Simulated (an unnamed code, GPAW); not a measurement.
# 2H-VOSe under W2COS MXene, AA' in an electric field

Wanted: the out-of-plane polarisability of 2H-VOSe under W2COS MXene, AA'.

Method: unnamed-code plane waves; layer without images along its normal, relaxation of atoms and in-plane cell, with D3(BJ) dispersion; PAW set soft_1, in the first sound run; inputs show where later runs differ, in GPAW 26.7.0 and the unnamed code.

Report form: the programs' logs are mostly left out.

## 1. The structure

The cell holds 8 atoms: 1 Se, 1 V, 2 O, 1 S, 2 W and 1 C. Cell: a = 3.099 Å, b = 3.099 Å, c = 27.205 Å, α = 90.0°, β = 90.0°, γ = 120.0°. Regions: layer 1: 2H-VOSe, 3 atoms (1 Se, 1 V and 1 O); layer 2: W2COS MXene, 5 atoms (1 S, 2 W, 1 C and 1 O). Vacuum lies along c.

## 2. Relaxing the atoms

The atoms are relaxed first, since the surface dipole, and with it the work function, follows the positions of the outer layers.

input.yaml

```yaml
crystal:
  lattice:
    - [3.099061, 0.0, 0.0]
    - [-1.5495305, 2.6838655539, 0.0]
    - [0.0, 0.0, 27.2050530488]
  atoms:
    - { symbol: Se, position: [0.3333333333, 0.6666666667, 0.2940630178] }
    - { symbol: V, position: [0.0, 0.0, 0.3637792385], spin: 1.0 }
    - { symbol: O, position: [0.3333333333, 0.6666666667, 0.4020508538] }
    - { symbol: S, position: [0.0, 0.0, 0.5104865917] }
    - { symbol: W, position: [0.6666666667, 0.3333333333, 0.5745129223] }
    - { symbol: C, position: [0.3333333333, 0.6666666667, 0.6198428369] }
    - { symbol: W, position: [0.0, 0.0, 0.6651727513] }
    - { symbol: O, position: [0.6666666667, 0.3333333333, 0.7059369822] }
  periodic: [true, true, false]
magnetization:
  spin_polarized: true
kpoints:
  mp_grid: { grid: [12, 12, 1] }
hamiltonian:
  xc: pbe
  dispersion: d3bj
  pseudopotentials: { kind: paw, paw: { folder: soft_1 } }
scf:
  occupations: { method: fermi_dirac, width: 0.05 }
relax:
  f_tol: 0.01
  max_steps: 90
  cell: {}
```

Command:

```bash
> dft run input.yaml --threads 4 --pin off --max-ram 8192MiB --backend cpu --events-out ev --progress --plain --runs-dir out
```

Elapsed: 3.8 min, on 4 threads of Arm Neoverse V1, shared host; peak memory 1.2 GiB.

Relaxation path:

| step | energy less that of the first step (eV) | largest force component (eV/Å) | volume (Å³) |
| --- | --- | --- | --- |
| 1 | 0.0000 | 2.0534 | 384.35 |
| 2 | -0.5084 | 1.1539 | 381.04 |
| 3 | -0.5721 | 1.1171 | 385.59 |
| 4 | -0.6222 | 0.2997 | 385.34 |
| 5 | -0.6298 | 0.0543 | 386.48 |
| 6 | -0.6303 | 0.0423 | 386.12 |
| 7 | -0.6304 | 0.0200 | 386.05 |
| 8 | -0.6304 | 0.0053 | 386.09 |
| 9* | -0.6311 | 0.0053 | 386.09 |

Relaxation steps marked * repeat the geometry before them on a plane-wave basis chosen anew for their cell, so energy and pressure can jump there.

Forces are held to the 6 operations that the run works with; a distortion that breaks them can't arise in this run.

| cell as run | before | after | change |
| --- | --- | --- | --- |
| a (Å) | 3.099 | 3.106 | +0.2 % |
| b (Å) | 3.099 | 3.106 | +0.2 % |

The atoms that moved most (Å, along periodic axes as changes of fractional coordinates times the final cell, across vacuum about the mean position):

| atom | dx | dy | dz | length |
| --- | --- | --- | --- | --- |
| Se1 | 0.000 | 0.000 | 0.511 | 0.511 |
| V2 | 0.000 | 0.000 | 0.372 | 0.372 |
| W7 | 0.000 | 0.000 | -0.365 | 0.365 |
| O8 | 0.000 | 0.000 | -0.335 | 0.335 |
| O3 | 0.000 | 0.000 | 0.222 | 0.222 |
| C6 | 0.000 | 0.000 | -0.222 | 0.222 |
| W5 | 0.000 | 0.000 | -0.128 | 0.128 |
| S4 | 0.000 | 0.000 | -0.055 | 0.055 |

Numbers from this step:

- free energy: -31445.3580 eV
- smearing term TS: 0.02553 eV
- magnetization: 0.6097 μB
- absolute magnetization: 0.7469 μB
- site moments: -0.04595, 0.4375, 0.04052, -1.19e-5, 6.51e-4, -4.40e-4, 4.98e-4, -3.86e-4 μB
- symmetry operations: 6

Site moment by atom:

| atom | site moment (μB) |
| --- | --- |
| Se1 | -0.046 |
| V2 | 0.438 |
| O3 | 0.041 |
| S4 | 0.000 |
| W5 | 0.001 |
| C6 | 0.000 |
| W7 | 0.000 |
| O8 | 0.000 |

The relaxation lowered the energy of the cell by 0.631 eV.

## 3. The slab's potential

With the geometry fixed, the planar mean of the potential gives the vacuum level on each side.

This step: GPAW, PAW setups; slab in vacuum (GPAW 26.7.0).

The cell differs from the one that the last finished run ended in (c 46.210 → 26.359 Å).

run.py

```python
import json
import numpy as np
from ase import Atoms
from gpaw import GPAW, PW

slab = Atoms(
    ['Se', 'V', 'O', 'S', 'W', 'C', 'W', 'O'],
    positions=[
        [0.00000, 1.79329, 8.00000],
        [0.00000, -0.00000, 9.75722],
        [0.00000, 1.79329, 10.64864],
        [0.00000, -0.00000, 13.32103],
        [1.55303, 0.89664, 14.99031],
        [0.00000, 1.79329, 16.12942],
        [0.00000, -0.00000, 17.21935],
        [1.55303, 0.89664, 18.35864]],
    cell=[[3.10606, 0.0, -0.0], [-1.55303, 2.68993, -0.0], [-0.0, -0.0, 26.3586]],
    pbc=[True, True, False],
    magmoms=[0.0, 1.0, 0.0, 0.0, 0.0, 0.0, 0.0, 0.0])

slab.calc = GPAW(mode=PW(500), xc='PBE', kpts={'size': (12, 12, 1), 'gamma': True},
                 occupations={'name': 'fermi-dirac', 'width': 0.05}, nbands='160%',
                 convergence={'density': 1e-05}, maxiter=200,
                 poissonsolver={'dipolelayer': 'xy'},
                 symmetry={'tolerance': 1e-3}, txt='slab.txt')
result = {}
energy = slab.get_potential_energy()
fermi = slab.calc.get_fermi_level()
v = slab.calc.get_electrostatic_potential().mean((0, 1)) - fermi
n = slab.calc.get_pseudo_density().mean((0, 1))
L = slab.cell[2, 2]
z = np.arange(len(v)) * L / len(v)
low, high = slab.positions[:, 2].min(), slab.positions[:, 2].max()
below, above = np.interp([low - 5.8, high + 5.8], z, v)
slopes = [np.interp(x, z, np.gradient(v, z)) for x in (low - 5.8, high + 5.8)]
eps = np.array([[slab.calc.get_eigenvalues(k, s) for k in range(len(slab.calc.get_ibz_k_points()))]
                for s in range(slab.calc.get_number_of_spins())]) - fermi
top, bottom = eps[eps < 0].max(), eps[eps > 0].min()
dipole = slab.get_dipole_moment()[2]
print(f'energy {energy:.4f} eV, Fermi level {fermi:.4f} eV, dipole {dipole:.5f} e A')
print(f'potential 5.8 A off the faces, from the Fermi level: lower {below:.4f} eV, upper {above:.4f} eV')
print(f'slope of the potential there: lower {slopes[0]:.5f}, upper {slopes[1]:.5f} eV/A')
print(f'nearest levels on the mesh: {top:.4f} and {bottom:.4f} eV')
print('magnetic moment', round(slab.get_magnetic_moment(), 3))
result.update(energy=energy, fermi=fermi, dipole=dipole, below=below, above=above, slopes=slopes, edges=[top, bottom],
              z=z.tolist(), v=v.tolist(), n=n.tolist(), positions=slab.positions.tolist(),
              forces=slab.get_forces(apply_constraint=False).tolist(), moments=slab.get_magnetic_moments().tolist())
json.dump(result, open('result.json', 'w'))
```

Command:

```bash
> OMP_NUM_THREADS=1 OPENBLAS_NUM_THREADS=1 python run.py
```

Numbers from this step:

```yaml
dipole_along_the_normal: -0.03970 e·Å
levels_nearest_the_fermi_level_on_the_mesh: -0.01042, 0.01187 eV from the Fermi level
upper_work_function: 5.744 eV
lower_work_function: 4.888 eV
site_moments: -0.03911, 0.5423, 0.02666, -1.81e-4, 0.001057, -2.56e-4, 6.44e-4, -3.14e-4 μB
sum_of_the_site_moments: 0.5308 μB
```

The electrostatic potential energy of an electron (without an applied field's), less the Fermi level, planar mean oscillates, so the rows of the table below give means over windows of 1 Å about each position, cut where the curve ends. Its maxima inside the range that stand out by 2 % of the span (Å: eV): 8.8: -3.94, 10.3: -10.9, 11.8: 4.51, 14.0: -6.30, 15.7: -12.3, 16.5: -13.2, 18.0: -10.4. Its minima: 8.0: -24.1, 9.8: -16.1, 10.5: -12.3, 13.4: -20.4, 15.0: -26.3, 16.1: -15.4, 17.2: -26.7, 18.3: -11.9.

Electrostatic potential energy of an electron (without an applied field's), less the Fermi level, planar mean against z; means over each step:

| z (Å) | electrostatic potential energy of an electron (without an applied field's), less the Fermi level, planar mean (eV) |
| --- | --- |
| 0 | 5.05 |
| 1 | 4.89 |
| 2 | 4.89 |
| 3 | 4.89 |
| 4 | 4.89 |
| 5 | 4.88 |
| 6 | 4.66 |
| 7 | 0.512 |
| 8 | -17.4 |
| 9 | -6.78 |
| 10 | -13.5 |
| 11 | -3.39 |
| 12 | 3.69 |
| 13 | -11.0 |
| 14 | -9.87 |
| 15 | -21.9 |
| 16 | -13.9 |
| 17 | -21.5 |
| 18 | -12.8 |
| 19 | 1.58 |
| 20 | 5.63 |
| 21 | 5.74 |
| 22 | 5.74 |
| 23 | 5.74 |
| 24 | 5.74 |
| 25 | 5.74 |
| 26 | 5.68 |

The pseudo valence density, planar mean oscillates, so the rows of the table below give means over windows of 0.5 Å about each position, cut where the curve ends. Its maxima inside the range that stand out by 2 % of the span (Å: e/Å³): 7.53: 0.416, 8.47: 0.490, 9.79: 1.83, 13.74: 0.522, 15.06: 1.57, 17.13: 1.56, 18.26: 0.911. Its minima: 7.91: 0.249, 9.04: 0.376, 11.86: 0.0527, 14.12: 0.475, 16.00: 0.678, 17.89: 0.726.

The pseudo valence density, planar mean by z; means over each step:

z (Å), pseudo valence density, planar mean (e/Å³) and a bar:
```
      4.5       0.00 
      5.0       0.00 
      5.5       0.00 
      6.0       0.01 
      6.5       0.04 #
      7.0       0.16 ###
      7.5       0.36 ########
      8.0       0.31 ######
      8.5       0.45 #########
      9.0       0.43 #########
      9.5       1.22 ##########################
     10.0       1.41 ##############################
     10.5       0.92 ###################
     11.0       0.55 ###########
     11.5       0.13 ###
     12.0       0.07 #
     12.5       0.21 ####
     13.0       0.40 ########
     13.5       0.47 ##########
     14.0       0.50 ##########
     14.5       0.80 #################
     15.0       1.43 ##############################
     15.5       0.89 ###################
     16.0       0.69 ##############
     16.5       0.75 ################
     17.0       1.30 ###########################
     17.5       1.19 #########################
     18.0       0.80 #################
     18.5       0.75 ################
     19.0       0.24 #####
     19.5       0.04 #
     20.0       0.01 
     20.5       0.00 
     21.0       0.00
```

Site moment by atom:

| atom | site moment (μB) |
| --- | --- |
| Se1 | -0.039 |
| V2 | 0.542 |
| O3 | 0.027 |
| S4 | 0.000 |
| W5 | 0.001 |
| C6 | 0.000 |
| W7 | 0.001 |
| O8 | 0.000 |

Force by atom:

| atom | x (eV/Å) | y (eV/Å) | z (eV/Å) | size |
| --- | --- | --- | --- | --- |
| Se1 | 0.000 | 0.000 | -0.191 | 0.191 |
| V2 | 0.000 | 0.000 | -0.180 | 0.180 |
| O3 | 0.000 | 0.000 | 0.188 | 0.188 |
| S4 | 0.000 | 0.000 | -0.041 | 0.041 |
| W5 | 0.000 | 0.000 | 0.012 | 0.012 |
| C6 | 0.000 | 0.000 | 0.029 | 0.029 |
| W7 | 0.000 | 0.000 | 0.141 | 0.141 |
| O8 | 0.000 | 0.000 | 0.085 | 0.085 |

The potential is flat to 6.6e-4 eV/Å where it is read, so the vacuum is wide enough. The geometry is the other program's minimum (found with a dispersion term); here the largest force on a free atom is 0.19 eV/Å.

## 4. In a field

A uniform field along the normal polarises the slab; the atoms stay fixed, so this is the electronic response alone.

Changes to run.py since step 3:

```diff
@@ -4,2 +4,3 @@
 from gpaw import GPAW, PW
+from gpaw.external import ConstantElectricField
 
@@ -24,2 +25,3 @@
                  poissonsolver={'dipolelayer': 'xy'},
+                 external=ConstantElectricField(-0.2, [0, 0, 1]),
                  symmetry={'tolerance': 1e-3}, txt='slab.txt')
```

This step gave:

- dipole along the normal: -0.1502 e·Å
- levels nearest the Fermi level on the mesh: -2.02e-4, 0.02149 eV from the Fermi level
- site moments: -0.04012, 0.5533, 0.02696, -2.74e-4, 7.20e-4, -2.87e-4, 1.82e-4, -3.78e-4 μB
- sum of the site moments: 0.5401 μB
- potential below the slab, the applied field's own ramp left out: 3.617 eV from the Fermi level
- potential above the slab, the applied field's own ramp left out: 6.871 eV from the Fermi level

The electrostatic potential energy of an electron (without an applied field's), less the Fermi level, planar mean by z:

| z (Å) | electrostatic potential energy of an electron (without an applied field's), less the Fermi level, planar mean (eV) |
| --- | --- |
| 0.0 | 5.24 |
| 0.5 | 3.62 |
| 1.0 | 3.62 |
| 1.5 | 3.62 |
| 2.0 | 3.62 |
| 2.5 | 3.62 |
| 3.0 | 3.62 |
| 3.5 | 3.62 |
| 4.0 | 3.62 |
| 4.5 | 3.61 |
| 5.0 | 3.61 |
| 5.5 | 3.58 |
| 6.0 | 3.47 |
| 6.5 | 2.95 |
| 7.0 | 0.526 |
| 7.5 | -9.21 |
| 8.0 | -25.1 |
| 8.5 | -10.2 |
| 9.0 | -5.24 |
| 9.5 | -13.9 |
| 10.0 | -14.7 |
| 10.5 | -12.5 |
| 11.0 | -2.47 |
| 11.5 | 3.78 |
| 12.0 | 3.96 |
| 12.5 | 0.834 |
| 13.0 | -11.6 |
| 13.5 | -17.5 |
| 14.0 | -6.27 |
| 14.5 | -14.3 |
| 15.0 | -25.9 |
| 15.5 | -15.2 |
| 16.0 | -13.9 |
| 16.5 | -12.7 |
| 17.0 | -23.1 |
| 17.5 | -20.9 |
| 18.0 | -9.47 |
| 18.5 | -7.23 |
| 19.0 | 4.31 |
| 19.5 | 6.46 |
| 20.0 | 6.80 |
| 20.5 | 6.86 |
| 21.0 | 6.87 |
| 21.5 | 6.87 |
| 22.0 | 6.87 |
| 22.5 | 6.87 |
| 23.0 | 6.87 |
| 23.5 | 6.87 |
| 24.0 | 6.87 |
| 24.5 | 6.87 |
| 25.0 | 6.87 |
| 25.5 | 6.87 |
| 26.0 | 6.68 |

Site moment by atom:

| atom | site moment (μB) |
| --- | --- |
| Se1 | -0.040 |
| V2 | 0.553 |
| O3 | 0.027 |
| S4 | 0.000 |
| W5 | 0.001 |
| C6 | 0.000 |
| W7 | 0.000 |
| O8 | 0.000 |

Force by atom:

| atom | x (eV/Å) | y (eV/Å) | z (eV/Å) | size |
| --- | --- | --- | --- | --- |
| Se1 | 0.000 | 0.000 | -0.204 | 0.204 |
| V2 | 0.000 | 0.000 | -0.175 | 0.175 |
| O3 | 0.000 | 0.000 | 0.197 | 0.197 |
| S4 | 0.000 | 0.000 | -0.043 | 0.043 |
| W5 | 0.000 | 0.000 | 0.025 | 0.025 |
| C6 | 0.000 | 0.000 | 0.037 | 0.037 |
| W7 | 0.000 | 0.000 | 0.064 | 0.064 |
| O8 | 0.000 | 0.000 | 0.145 | 0.145 |

The dipole is now -0.150 e Å, against -0.040 in the run without a field.

## 5. In a field

Changes to run.py since step 4:

```diff
@@ -25,3 +25,3 @@
                  poissonsolver={'dipolelayer': 'xy'},
-                 external=ConstantElectricField(-0.2, [0, 0, 1]),
+                 external=ConstantElectricField(-0.1, [0, 0, 1]),
                  symmetry={'tolerance': 1e-3}, txt='slab.txt')
```

Numbers from this step:

```yaml
dipole_along_the_normal: -0.09483 e·Å
levels_nearest_the_fermi_level_on_the_mesh: -0.007622, 0.005678 eV from the Fermi level
site_moments: -0.03961, 0.5478, 0.02681, -2.29e-4, 8.84e-4, -2.75e-4, 4.31e-4, -3.46e-4 μB
sum_of_the_site_moments: 0.5355 μB
potential_below_the_slab_the_applied_field_s_own_ramp_left_out: 4.252 eV from the Fermi level
potential_above_the_slab_the_applied_field_s_own_ramp_left_out: 6.307 eV from the Fermi level
```

The electrostatic potential energy of an electron (without an applied field's), less the Fermi level, planar mean oscillates, so the rows of the table below give means over windows of 1 Å about each position, cut where the curve ends. Its maxima inside the range that stand out by 2 % of the span (Å: eV): 8.8: -4.37, 10.4: -11.2, 11.8: 4.37, 14.0: -6.22, 15.7: -12.0, 16.5: -12.9, 18.0: -9.93, 25.0: 6.31. Its minima: 8.0: -24.6, 9.8: -16.5, 10.5: -12.6, 13.4: -20.4, 15.0: -26.2, 16.1: -15.1, 17.2: -26.3, 18.3: -11.4.

Table of electrostatic potential energy of an electron (without an applied field's), less the Fermi level, planar mean by z; means over each step:

| z (Å) | electrostatic potential energy of an electron (without an applied field's), less the Fermi level, planar mean (eV) |
| --- | --- |
| 0 | 4.64 |
| 1 | 4.25 |
| 2 | 4.25 |
| 3 | 4.25 |
| 4 | 4.25 |
| 5 | 4.24 |
| 6 | 4.03 |
| 7 | -0.0832 |
| 8 | -17.9 |
| 9 | -7.20 |
| 10 | -13.8 |
| 11 | -3.61 |
| 12 | 3.57 |
| 13 | -11.0 |
| 14 | -9.80 |
| 15 | -21.7 |
| 16 | -13.6 |
| 17 | -21.1 |
| 18 | -12.4 |
| 19 | 2.12 |
| 20 | 6.19 |
| 21 | 6.30 |
| 22 | 6.31 |
| 23 | 6.31 |
| 24 | 6.31 |
| 25 | 6.31 |
| 26 | 6.16 |

Force by atom:

| atom | x (eV/Å) | y (eV/Å) | z (eV/Å) | size |
| --- | --- | --- | --- | --- |
| Se1 | 0.000 | 0.000 | -0.197 | 0.197 |
| V2 | 0.000 | 0.000 | -0.177 | 0.177 |
| O3 | 0.000 | 0.000 | 0.193 | 0.193 |
| S4 | 0.000 | 0.000 | -0.042 | 0.042 |
| W5 | 0.000 | 0.000 | 0.018 | 0.018 |
| C6 | 0.000 | 0.000 | 0.033 | 0.033 |
| W7 | 0.000 | 0.000 | 0.103 | 0.103 |
| O8 | 0.000 | 0.000 | 0.115 | 0.115 |

The dipole is now -0.0948 e Å, against -0.040 in the run without a field.

## 6. Field on

Changes to run.py since step 5:

```diff
@@ -25,3 +25,3 @@
                  poissonsolver={'dipolelayer': 'xy'},
-                 external=ConstantElectricField(-0.1, [0, 0, 1]),
+                 external=ConstantElectricField(-0.05, [0, 0, 1]),
                  symmetry={'tolerance': 1e-3}, txt='slab.txt')
```

## 7. Field on

Changes to run.py since step 6:

```diff
@@ -25,3 +25,3 @@
                  poissonsolver={'dipolelayer': 'xy'},
-                 external=ConstantElectricField(-0.05, [0, 0, 1]),
+                 external=ConstantElectricField(0.05, [0, 0, 1]),
                  symmetry={'tolerance': 1e-3}, txt='slab.txt')
```

## 8. In a field

Changes to run.py since step 7:

```diff
@@ -25,3 +25,3 @@
                  poissonsolver={'dipolelayer': 'xy'},
-                 external=ConstantElectricField(0.05, [0, 0, 1]),
+                 external=ConstantElectricField(0.1, [0, 0, 1]),
                  symmetry={'tolerance': 1e-3}, txt='slab.txt')
```

The electrostatic potential energy of an electron (without an applied field's), less the Fermi level, planar mean oscillates, so the rows of the table below give means over windows of 1 Å about each position, cut where the curve ends. Its maxima inside the range that stand out by 2 % of the span (Å: eV): 8.8: -3.51, 10.3: -10.6, 11.8: 4.66, 14.0: -6.38, 15.7: -12.5, 16.5: -13.6, 18.0: -10.9. Its minima: 8.0: -23.5, 9.8: -15.8, 10.5: -12.0, 13.4: -20.4, 15.0: -26.5, 16.1: -15.7, 17.2: -27.1, 18.3: -12.4.

The electrostatic potential energy of an electron (without an applied field's), less the Fermi level, planar mean by z; means over each step:

z (Å), electrostatic potential energy of an electron (without an applied field's), less the Fermi level, planar mean (eV) and a bar from the least value:
```
        0        5.5 ##############################
        1        5.5 ##############################
        2        5.5 ##############################
        3        5.5 ##############################
        4        5.5 ##############################
        5        5.5 ##############################
        6        5.3 ##############################
        7        1.1 #########################
        8      -16.9 ######
        9       -6.4 #################
       10      -13.2 ##########
       11       -3.2 #####################
       12        3.8 ############################
       13      -10.9 ############
       14      -10.0 #############
       15      -22.1 
       16      -14.2 #########
       17      -21.8 
       18      -13.3 ##########
       19        1.0 #########################
       20        5.1 ##############################
       21        5.2 ##############################
       22        5.2 ##############################
       23        5.2 ##############################
       24        5.2 ##############################
       25        5.2 ##############################
       26        5.2 ##############################
```

The dipole is now 0.0159 e Å, against -0.040 in the run without a field.

(Continued in part 2 of 2.)

[Logs are printed without paths, hosts, clocks, repeated set-up lines and the standing remarks that a program may print on its own settings, such as how far it seeks lower states.]

[Hosts, paths, dates, database ids (printed as entryN), source tags and the programs' standing remarks are cut or masked in the printed files.]
